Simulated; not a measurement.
**Offsets and T(E) for CdS/MgS**

Wanted: offsets, T(E) and decay with thickness for CdS/MgS. The lead is CdS zinc blende(111) and the layer set into it MgS zinc blende(111), on a common net of side 4.2 Å (+0.0 % and +4.2 % against typed lattice constants near PBE's). Layer spacings come from each crystal relaxed along the normal on that net, and the joins take bond lengths estimated from both crystals. The first steps treat the bulk crystals alone. PBEsol has lattice constants of its own, so the true strain differs.

Program: an electronic-structure code. Level of theory: PBEsol DFT, plane waves, PAW files, in the first sound run; inputs show where later runs differ. Results are calculated unless marked as measured.

### Step 1. The starting structure

Symmetry: F-43m, No. 216, cubic system. Conventional cell: a = 5.940 Å, b = 5.940 Å, c = 5.940 Å, α = 90.00°, β = 90.00°, γ = 90.00°. Cd has 4 S at 2.57 Å nearest. Nearest to S lie 4 Cd at 2.57 Å. Farther neighbours and most contacts between anions are not listed.

### Step 2. Relaxing along the normal, strain -0.0001, crystal CdS zinc blende(111)

The crystal is held to the common net and relaxed along the normal.

Contents of input.yaml:

```yaml
crystal:
  lattice:
    - [4.2, 0.0, 0.0]
    - [-2.1, 3.6373066959, 0.0]
    - [0.0, 0.0, 10.288749211]
  atoms:
    - { symbol: Cd, position: [0.0, 0.0, 0.0] }
    - { symbol: S, position: [0.0, 0.0, 0.25] }
    - { symbol: Cd, position: [0.3333333333, 0.6666666667, 0.3333333333] }
    - { symbol: S, position: [0.3333333333, 0.6666666667, 0.5833333333] }
    - { symbol: Cd, position: [0.6666666667, 0.3333333333, 0.6666666667] }
    - { symbol: S, position: [0.6666666667, 0.3333333333, 0.9166666667] }
kpoints:
  mp_grid: { grid: [6, 6, 4] }
scf:
  occupations: { method: fixed }
  max_iter: 120
hamiltonian:
  xc: pbesol
output: {}
relax:
  f_tol: 0.01
  max_steps: 40
  cell: { fix: [a, b, angles] }
```

Started as:

```console
$ dft run input.yaml --threads 4 --pin off --max-ram 10240MiB --backend cpu --events-out ev --progress --plain --runs-dir out
```

Numbers of over 12 decimals in the logs are rounded to 6 here.

The program printed:

```text
Engine: dft, aarch64-unknown-linux-gnu
Pseudopotentials: kind: paw
Pseudopotential: Cd, paw, valence charge 20, recommended cutoff 420 eV (normal), Cd.paw
Pseudopotential: S, paw, valence charge 6, recommended cutoff 420 eV (normal), S.paw
Functional definition: PBEsol
  exchange = pbesol_x
  correlation = pbesol_c
Crystal: 6 atoms, lattice volume = 157.178 Å³
Basis set: ecut = 420 eV, 2981 PW (Γ), exchange–correlation on 60×60×144 points (8 copies of the dense FFT grid, shifted against one another)
Bands: 47, of which v1, the nominal top of the filled ones, is band 39 counted from 1 (38 counted from 0)
Symmetry: 18 space group operations
Space group: R3m (ITA 160), of the structure as read, at distance tolerance 5.4e-5 Å
k-points: 24 of 144 (time reversal used)
Non-local potential: Cd, projectors of the file, l = 0: 3, l = 1: 2, l = 2: 2, l = 3: 1
Non-local potential: S, projectors of the file, l = 0: 2, l = 1: 2, l = 2: 2
PAW form: soft (Blöchl's): semilocal exchange-correlation on the pseudo side does not see the compensation charge
PAW frozen core: Cd, regenerated for the run's functional, and the local potential with it (the file was generated under x = pbe(κ = 0.804, μ = 0.219515), c = pbe(β = 0.066725))
PAW frozen core: S, regenerated for the run's functional, and the local potential with it (the file was generated under x = pbe(κ = 0.804, μ = 0.219515), c = pbe(β = 0.066725))
PAW one-centre angular grid: Cd, 590 points (default); XC on 64 Gauss nodes
PAW one-centre angular grid: S, 110 points (default); XC on 64 Gauss nodes
Initial density: superposition of atomic densities (neutral atoms: chi_scale 0, normalization atom), corrected by the library's trained network
Initial wavefunctions: pseudopotential atomic-orbital guess
Functional: x = pbesol(κ = 0.804, μ = 0.123457), c = pbesol(β = 0.046)
SCF iter   1: F=—  HF=-27210.589929 eV  |F-HF|=—  |Δ(HF+E_count)|=         —  Δρ=5.24e-3  dr2=6.09e-2  ethr=1.77e-3  ⟨swp⟩=5.0  Hψ=3496  notcnv=0  defer=129
preconditioner: auto → Resta (q_TF=auto, 2.428 Å⁻¹)  ε∞=4.8  [insulator: Δε(μ)=0.817 eV  Ē_g=11.094 eV  n_scr=36 (ndim 8)  ℏωp=21.8 eV  f_vac=0.147  ε∞_Penn≈4.8]
SCF iter   2: F=—  HF=-27210.574488 eV  |F-HF|=—  |Δ(HF+E_count)|=   1.54e-2  Δρ=1.94e-3  dr2=9.84e-3  ethr=7.81e-5  ⟨swp⟩=2.6  Hψ=1852  notcnv=0  defer=137
SCF iter   3: F=—  HF=-27210.572102 eV  |F-HF|=—  |Δ(HF+E_count)|=   2.39e-3  Δρ=4.67e-4  dr2=4.21e-4  ethr=1.26e-5  ⟨swp⟩=2.0  Hψ=1733  notcnv=0  defer=113
automatic band count: iteration 3 solves 46 bands in place of 47: the levels show a gap, and the empty bands left out lie too high to hold charge; the band table lists the bands solved (type scf.n_extra_bands for more)
SCF iter   4: F=—  HF=-27210.572286 eV  |F-HF|=—  |Δ(HF+E_count)|=   1.85e-4  Δρ=1.85e-4  dr2=8.38e-5  ethr=5.39e-7  ⟨swp⟩=2.7  Hψ=1656  notcnv=0  defer=106
SCF iter   5: F=—  HF=-27210.572375 eV  |F-HF|=—  |Δ(HF+E_count)|=   8.84e-5  Δρ=5.53e-5  dr2=5.67e-6  ethr=1.07e-7  ⟨swp⟩=2.1  Hψ=1728  notcnv=0  defer=40
SCF iter   6: F=—  HF=-27210.572386 eV  |F-HF|=—  |Δ(HF+E_count)|=   1.14e-5  Δρ=1.46e-5  dr2=3.29e-7  ethr=7.27e-9  ⟨swp⟩=2.0  Hψ=1704  notcnv=0  defer=64
SCF iter   7: F=-27210.572387 eV  HF=-27210.572387 eV  |F-HF|=1.83e-8  |Δ(HF+E_count)|=   5.83e-7  Δρ=2.03e-6  dr2=5.05e-9  ethr=1.28e-10  ⟨swp⟩=4.0  Hψ=3720  notcnv=0
SCF 1 converged in 7 iterations: F = -27210.572387 eV  dr2 = 5.05e-9
  greatest PAW one-centre occupation: 1.000 electrons in one spin orbital (limit 2), on the Cd atom at site 4 (counted from 0), in its partial waves of l = 0
relax step   1: F+E_penalty+E_count = -27210.57238682 eV  Δ(F+E_penalty+E_count) = +0.000e0 eV  max|allowed force component| = 1.307e-3 eV/Å  Δτ_max = 0.0000 Å  P = -3.157 GPa  Ω = 157.178 Å³  fix = [a, b, alpha, beta, gamma]  reactions: a -3.148, b -3.148 GPa  (7 SCF iters, dr2 threshold 1.00e-7 eV, accepted)
Crystal: 6 atoms, lattice volume = 151.388 Å³
Basis set: ecut = 420 eV, 2895 PW (Γ), exchange–correlation on 60×60×144 points (8 copies of the dense FFT grid, shifted against one another)
Initial density: handed on by an earlier stage of this run
Initial wavefunctions: those handed on with the density
iter 1 solved again at ethr=5.56e-6 eV; its pass at ethr=3.10e-3 eV (dr2=4.34e-3 eV) is discarded
SCF iter   1: F=—  HF=-27210.631610 eV  |F-HF|=—  |Δ(HF+E_count)|=         —  Δρ=2.29e-3  dr2=4.99e-3  ethr=5.56e-6  ⟨swp⟩=3.0  Hψ=4919  notcnv=0  defer=64
automatic band count: iteration 1 solves 44 bands in place of 47: the levels show a gap, and the empty bands left out lie too high to hold charge; the band table lists the bands solved (type scf.n_extra_bands for more)
preconditioner: auto → Resta (q_TF=auto, 2.443 Å⁻¹)  ε∞=5.5  [insulator: Δε(μ)=0.900 eV  Ē_g=10.430 eV  n_scr=36 (ndim 8)  ℏωp=22.2 eV  f_vac=0.124  ε∞_Penn≈5.5]
SCF iter   2: F=—  HF=-27210.630818 eV  |F-HF|=—  |Δ(HF+E_count)|=   7.92e-4  Δρ=1.22e-3  dr2=1.59e-3  ethr=5.56e-6  ⟨swp⟩=2.0  Hψ=1224  notcnv=0  defer=59
SCF iter   3: F=—  HF=-27210.630660 eV  |F-HF|=—  |Δ(HF+E_count)|=   1.58e-4  Δρ=2.53e-4  dr2=1.32e-4  ethr=2.03e-6  ⟨swp⟩=2.0  Hψ=1678  notcnv=0  defer=56
SCF iter   4: F=—  HF=-27210.630655 eV  |F-HF|=—  |Δ(HF+E_count)|=   4.76e-6  Δρ=1.06e-4  dr2=1.88e-5  ethr=1.69e-7  ⟨swp⟩=2.0  Hψ=1632  notcnv=0  defer=25
SCF iter   5: F=—  HF=-27210.630664 eV  |F-HF|=—  |Δ(HF+E_count)|=   9.55e-6  Δρ=3.25e-5  dr2=1.26e-6  ethr=2.41e-8  ⟨swp⟩=2.0  Hψ=1608  notcnv=0  defer=25
SCF iter   6: F=-27210.630667 eV  HF=-27210.630666 eV  |F-HF|=2.17e-7  |Δ(HF+E_count)|=   1.93e-6  Δρ=7.27e-6  dr2=1.13e-7  ethr=7.69e-10  ⟨swp⟩=4.0  Hψ=3631  notcnv=0
SCF 2 converged in 6 iterations: F = -27210.630667 eV  dr2 = 1.13e-7
relax step   2: F+E_penalty+E_count = -27210.63066656 eV  Δ(F+E_penalty+E_count) = -5.828e-2 eV  max|allowed force component| = 3.907e-2 eV/Å  Δτ_max = 0.0236 Å  P = -1.277 GPa  Ω = 151.388 Å³  energy of the carried Pulay correction = +7.781e-4 eV  fix = [a, b, alpha, beta, gamma]  reactions: a -2.014, b -2.014 GPa  (6 SCF iters, dr2 threshold 6.00e-7 eV, accepted)
Crystal: 6 atoms, lattice volume = 151.442 Å³
iter 1 solved again at ethr=3.29e-8 eV; its pass at ethr=3.10e-3 eV (dr2=2.56e-5 eV) is discarded
SCF iter   1: F=—  HF=-27210.631126 eV  |F-HF|=—  |Δ(HF+E_count)|=         —  Δρ=1.87e-4  dr2=2.98e-5  ethr=3.29e-8  ⟨swp⟩=2.2  Hψ=3996  notcnv=0  defer=65
automatic band count: iteration 1 solves 44 bands in place of 47: the levels show a gap, and the empty bands left out lie too high to hold charge; the band table lists the bands solved (type scf.n_extra_bands for more)
preconditioner: auto → Resta (q_TF=auto, 2.443 Å⁻¹)  ε∞=5.5  [insulator: Δε(μ)=0.877 eV  Ē_g=10.429 eV  n_scr=36 (ndim 8)  ℏωp=22.2 eV  f_vac=0.126  ε∞_Penn≈5.5]
SCF iter   2: F=—  HF=-27210.631087 eV  |F-HF|=—  |Δ(HF+E_count)|=   3.96e-5  Δρ=9.72e-5  dr2=7.67e-6  ethr=3.29e-8  ⟨swp⟩=2.6  Hψ=1556  notcnv=0  defer=65
SCF iter   3: F=—  HF=-27210.631086 eV  |F-HF|=—  |Δ(HF+E_count)|=   1.16e-6  Δρ=1.41e-5  dr2=3.55e-7  ethr=9.83e-9  ⟨swp⟩=2.0  Hψ=1528  notcnv=0  defer=65
SCF iter   4: F=-27210.631086 eV  HF=-27210.631086 eV  |F-HF|=1.46e-9  |Δ(HF+E_count)|=   9.94e-8  Δρ=4.80e-6  dr2=3.53e-8  ethr=1.23e-10  ⟨swp⟩=4.0  Hψ=3591  notcnv=0
SCF 3 converged in 4 iterations: F = -27210.631086 eV  dr2 = 3.53e-8
relax step   3: F+E_penalty+E_count = -27210.63108582 eV  Δ(F+E_penalty+E_count) = -4.193e-4 eV  max|allowed force component| = 1.210e-2 eV/Å  Δτ_max = 0.0026 Å  P = -1.311 GPa  Ω = 151.442 Å³  energy of the carried Pulay correction = +7.708e-4 eV  fix = [a, b, alpha, beta, gamma]  reactions: a -1.978, b -1.978 GPa  (4 SCF iters, dr2 threshold 9.59e-8 eV, accepted)
[...]
relax step   4: F+E_penalty+E_count = -27210.63114919 eV  Δ(F+E_penalty+E_count) = -6.337e-5 eV  max|allowed force component| = 2.544e-4 eV/Å  Δτ_max = 0.0017 Å  P = -1.296 GPa  Ω = 151.384 Å³  energy of the carried Pulay correction = +7.787e-4 eV  fix = [a, b, alpha, beta, gamma]  reactions: a -1.942, b -1.942 GPa  (5 SCF iters, dr2 threshold 9.15e-9 eV, accepted)
Initial wavefunctions: pseudopotential atomic-orbital guess (no wavefunctions were taken with the density)
iter 1 solved again at ethr=1.05e-7 eV; its pass at ethr=3.10e-3 eV (dr2=8.19e-5 eV) is discarded
SCF iter   1: F=—  HF=-27210.630396 eV  |F-HF|=—  |Δ(HF+E_count)|=         —  Δρ=7.04e-5  dr2=1.20e-6  ethr=1.05e-7  ⟨swp⟩=3.0  Hψ=6381  notcnv=0  defer=137
preconditioner: auto → Resta (q_TF=auto, 2.443 Å⁻¹)  ε∞=4.9  [insulator: Δε(μ)=0.876 eV  Ē_g=11.274 eV  n_scr=36 (ndim 8)  ℏωp=22.2 eV  f_vac=0.126  ε∞_Penn≈4.9]
SCF iter   2: F=—  HF=-27210.630343 eV  |F-HF|=—  |Δ(HF+E_count)|=   5.33e-5  Δρ=3.38e-5  dr2=3.16e-7  ethr=1.54e-9  ⟨swp⟩=2.0  Hψ=1736  notcnv=0  defer=114
SCF iter   3: F=—  HF=-27210.630343 eV  |F-HF|=—  |Δ(HF+E_count)|=   2.97e-7  Δρ=8.13e-6  dr2=1.60e-8  ethr=4.06e-10  ⟨swp⟩=2.1  Hψ=1448  notcnv=0  defer=114
SCF iter   4: F=—  HF=-27210.630343 eV  |F-HF|=—  |Δ(HF+E_count)|=   1.63e-8  Δρ=6.38e-7  dr2=2.19e-10  ethr=2.05e-11  ⟨swp⟩=2.0  Hψ=1860  notcnv=0  defer=114
SCF iter   5: F=-27210.630343 eV  HF=-27210.630343 eV  |F-HF|=7.28e-12  |Δ(HF+E_count)|=  3.13e-10  Δρ=1.12e-7  dr2=1.87e-11  ethr=1.00e-12  ⟨swp⟩=4.0  Hψ=3585  notcnv=0
SCF 5 converged in 5 iterations: F = -27210.630343 eV  dr2 = 1.87e-11
relax step   5: F+E_penalty+E_count = -27210.63034312 eV  Δ(F+E_penalty+E_count) = +8.061e-4 eV  max|allowed force component| = 2.920e-4 eV/Å  Δτ_max = 0.0000 Å  P = -1.295 GPa  Ω = 151.384 Å³  fix = [a, b, alpha, beta, gamma]  reactions: a -1.941, b -1.941 GPa  stress off target by 4.21e-3 GPa on what of the cell is left free  SCF on the basis re-selected at this cell (its energy is not comparable with the rows above)  (5 SCF iters)
basis re-selected at this cell: Δ(F+E_penalty+E_count) = +8.061e-4 eV, ΔP = +0.001 GPa vs the last step (what re-selecting the basis moved, of the pressure what is left beyond the Pulay correction that the steps carried, after the strain that the cell walked since its last selection, with what the two solves' SCF thresholds leave and, on support functions, any second-order correction that the steps lacked; it is no m [...]
SCF converged after 5 iterations
Free energy (F): -27210.630343 eV
Harris-Foulkes:  -27210.630343 eV  (|F-HF|=7.28e-12)
Internal energy: -27210.630343 eV  (E = F + TS)
E sigma→0 (E₀):  -27210.630343 eV
Fermi energy:    6.645549 eV
--- Per-component energies (eV) ---
  E_band       = -1541.861445
  E_kinetic    = 1832.312540
  E_local      = -12112.703236  (includes V_loc(G=0)·N_el)
  E_nonlocal   = 196.354378
  E_hartree    = 5549.899205
  E_xc         = -812.896342
  E_vxc        = -922.785646  (∫ρ·V_xc dr)
  E_paw        = -13794.860673  (= ΣΔE_a)
  E_vpaw       = -1634.837852  (= ΣTr[D̂ρ^β])
  E_aug_tail   = 0.000043  (compensation charges beyond the density's cutoff)
  E_ewald      = -8069.947985
  E_core_change = 1.211727  (= ΣΔE_core)
  E_smearing   = -0.000000  (= −TS)
  E_closure    = 0.000000  (closes the sum)
  Σ components = -27210.630343   (vs F -27210.630343, Δ=0.00e0)
--- Forces (eV/Å), atoms counted from 1 ---
  atom   1  Cd    -0.00000000     0.00000000    -0.00029178
  atom   2  S      0.00000000    -0.00000000     0.00029216
  atom   3  Cd     0.00000000     0.00000000    -0.00029178
  atom   4  S      0.00000000    -0.00000000     0.00029216
  atom   5  Cd     0.00000000     0.00000000    -0.00029178
  atom   6  S      0.00000000    -0.00000000     0.00029216
  max |Σ_I F_I| component: 1.13e-6 eV/Å
--- Stress (GPa, compression-positive) ---
       -1.940734       0.000000      -0.000000
        0.000000      -1.940734      -0.000000
       -0.000000      -0.000000      -0.004213
  P = ⅓ Tr σ = -1.2952 GPa (-12.952 kbar)
--- Relaxed structure (4 steps of the walk, 4 accepted, 1 SCFs on fresh bases) ---
  F+E_penalty+E_count = -27210.63034312 eV   max|allowed force component| = 2.920e-4 eV/Å   (the final SCF, on the basis selected at the relaxed cell)
  cell:  # Å, volume = 151.3839 Å³
    - [4.200000, 0, 0]
    - [-2.100000, 3.637307, 0]
    - [0, 0, 9.909469]
  atoms:
    - { symbol: Cd, position: [-4.914848864253811e-19, 0, -0.00271068] }
    - { symbol: S, position: [4.914848864253811e-19, 0, 0.252711] }
    - { symbol: Cd, position: [0.333333, 0.666667, 0.330623] }
    - { symbol: S, position: [0.333333, 0.666667, 0.586044] }
    - { symbol: Cd, position: [0.666667, 0.333333, 0.663956] }
    - { symbol: S, position: [0.666667, 0.333333, 0.919377] }
```

Wall time 12 s (4 threads of Arm Neoverse V2, shared host); peak memory 0.49 GiB; 45 s of CPU time.

The steps of the relaxation:

```tsv
step	energy less that of the first step (eV)	largest force component (eV/Å)	pressure (GPa)	volume (Å³)
1	0.0000	0.0013	-3.16	157.18
2	-0.0583	0.0391	-1.28	151.39
3	-0.0587	0.0121	-1.31	151.44
4	-0.0588	0.0003	-1.30	151.38
5*	-0.0580	0.0003	-1.30	151.38
```

Relaxation steps marked * repeat the geometry before them on a plane-wave basis chosen anew for their cell, so energy and pressure can jump there.

Forces are held to the 18 operations that the run works with; a distortion that breaks them can't arise in this run.

```tsv
cell as run	before	after	change
a (Å)	4.200	4.200	+0.0 %
b (Å)	4.200	4.200	+0.0 %
c (Å)	10.289	9.909	-3.7 %
volume (Å³/atom)	26.20	25.23	-3.7 %
```

The atoms that moved most (Å, as changes of fractional coordinates times the final cell):

```tsv
atom	dx	dy	dz	length
S6	0.000	0.000	0.027	0.027
Cd1	0.000	0.000	-0.027	0.027
Cd3	0.000	0.000	-0.027	0.027
S2	0.000	0.000	0.027	0.027
Cd5	0.000	0.000	-0.027	0.027
S4	0.000	0.000	0.027	0.027
```

Final coordinates:

```xyz
6
Lattice="4.2000 0.0000 0.0000 -2.1000 3.6373 0.0000 0.0000 0.0000 9.9095" Properties=species:S:1:pos:R:3 pbc="T T T"
Cd    0.0000    0.0000   -0.0269
S     0.0000    0.0000    2.5042
Cd    0.0000    2.4249    3.2763
S     0.0000    2.4249    5.8074
Cd    2.1000    1.2124    6.5795
S     2.1000    1.2124    9.1105
```

This step gave:

```yaml
free_energy: -27210.6303 eV
fermi_energy: 6.646 eV
pressure: -1.295 GPa
```

The relaxation ends with a largest force component of 2.9e-4 eV/Å.

### Step 3. The bulk crystal and its band edges, strain -0.0001, crystal CdS zinc blende(111)

The band edges of this cell are searched, off the mesh as well.

Contents of input.yaml:

```yaml
crystal:
  lattice:
    - [4.2, 0.0, 0.0]
    - [-2.1, 3.6373066959, 0.0]
    - [0.0, 0.0, 9.9094691574]
  atoms:
    - { symbol: Cd, position: [0.0, 0.0, -0.0027106778] }
    - { symbol: S, position: [0.0, 0.0, 0.2527106778] }
    - { symbol: Cd, position: [0.3333333333, 0.6666666667, 0.3306226555] }
    - { symbol: S, position: [0.3333333333, 0.6666666667, 0.5860440112] }
    - { symbol: Cd, position: [0.6666666667, 0.3333333333, 0.6639559888] }
    - { symbol: S, position: [0.6666666667, 0.3333333333, 0.9193773445] }
kpoints:
  mp_grid: { grid: [8, 8, 4] }
  band_path: { path: [VBM, CBM], npoints: 24 }
scf:
  occupations: { method: fixed }
  max_iter: 120
hamiltonian:
  xc: pbesol
output:
  eigenvalues: true
checkpoint:
  write: CdS.run
  compress: false
  write_wavefunctions: false
```

The program printed:

```text
[...]
Crystal: 6 atoms, lattice volume = 151.384 Å³
Basis set: ecut = 420 eV, 2895 PW (Γ)
Bands: 47, of which v1, the nominal top of the filled ones, is band 39 counted from 1 (38 counted from 0)
Symmetry: 18 space group operations
[...]
k-points: 35 of 256 (time reversal used)
[...]
SCF iter   1: F=—  HF=-27210.650595 eV  |F-HF|=—  |Δ(HF+E_count)|=         —  Δρ=5.30e-3  dr2=5.86e-2  ethr=1.77e-3  ⟨swp⟩=5.0  Hψ=5106  notcnv=0  defer=195
[...]
SCF iter   7: F=-27210.633724 eV  HF=-27210.633724 eV  |F-HF|=1.54e-8  |Δ(HF+E_count)|=   5.41e-7  Δρ=1.94e-6  dr2=4.44e-9  ethr=1.28e-10  ⟨swp⟩=9.3  Hψ=5770  notcnv=0
SCF 1 converged in 7 iterations: F = -27210.633724 eV  dr2 = 4.44e-9
[...]
NSCF: frozen V_eff on 34 k-points
[...]
SCF converged after 7 iterations
Free energy (F): -27210.633724 eV
[...]
Internal energy: -27210.633724 eV  (E = F + TS)
E sigma→0 (E₀):  -27210.633724 eV
Fermi energy:    6.644758 eV
[...]
--- Band table (eV; the first three rows and the last of 35) ---
  k-point 0: bands = [... 35 lower, 5.9240, 6.5221, 6.5221, 6.6448, 7.5211, 9.2345, 9.2345, 12.8491, ... 4 higher]
  k-point 1: bands = [... 35 lower, 6.1101, 6.1101, 6.4629, 6.4629, 8.0291, 9.1002, 9.2283, 12.8033, ... 4 higher]
  k-point 2: bands = [... 35 lower, 6.3081, 6.3081, 6.3081, 6.3081, 8.6816, 8.6816, 9.2128, 12.7815, ... 4 higher]
  k-point 34: bands = [... 35 lower, 4.6337, 4.9512, 4.9512, 5.4519, 10.8875, 11.5446, 11.5446, 11.8480, ... 4 higher]
```

Wall time 16 s (4 threads); peak memory 0.49 GiB; 62 s of CPU time.

The column dr2 measures how far the density is from self-consistency, as an energy; F and HF (Harris–Foulkes) agree once it is small.

This step gave:

- free energy: -27210.6337 eV
- Fermi energy: 6.645 eV
- gap on the k-mesh: 0.8763 eV
- gap on path: 0.8763 eV, by band count; negative where bands overlap
- edge places on path: 0, 0 1/A along the path

Levels at VBM (eV): -7.75, -7.75, -7.72, -7.65, -7.65, -7.65, -7.65, -7.28, -7.28, -7.26, -7.26, -7.26, -7.26, -7.26, -7.26, -3.35, -3.35, -0.72, -0.72, -0.72, -0.72, -0.12, -0.12, 0.00, 0.88, 2.59, 2.59, 6.20, 6.20, 6.58, 6.58, 6.68.

The searched edges give 0.876 eV, as on the mesh.

[end of part 1 of 4]

[Logs are printed without paths, hosts, clocks, repeated set-up lines and the standing remarks that a program may print on its own settings, such as how far it seeks lower states.]

[Hosts, paths, dates, database ids (printed as entryN), source tags and the programs' standing remarks are cut or masked in the printed files.]
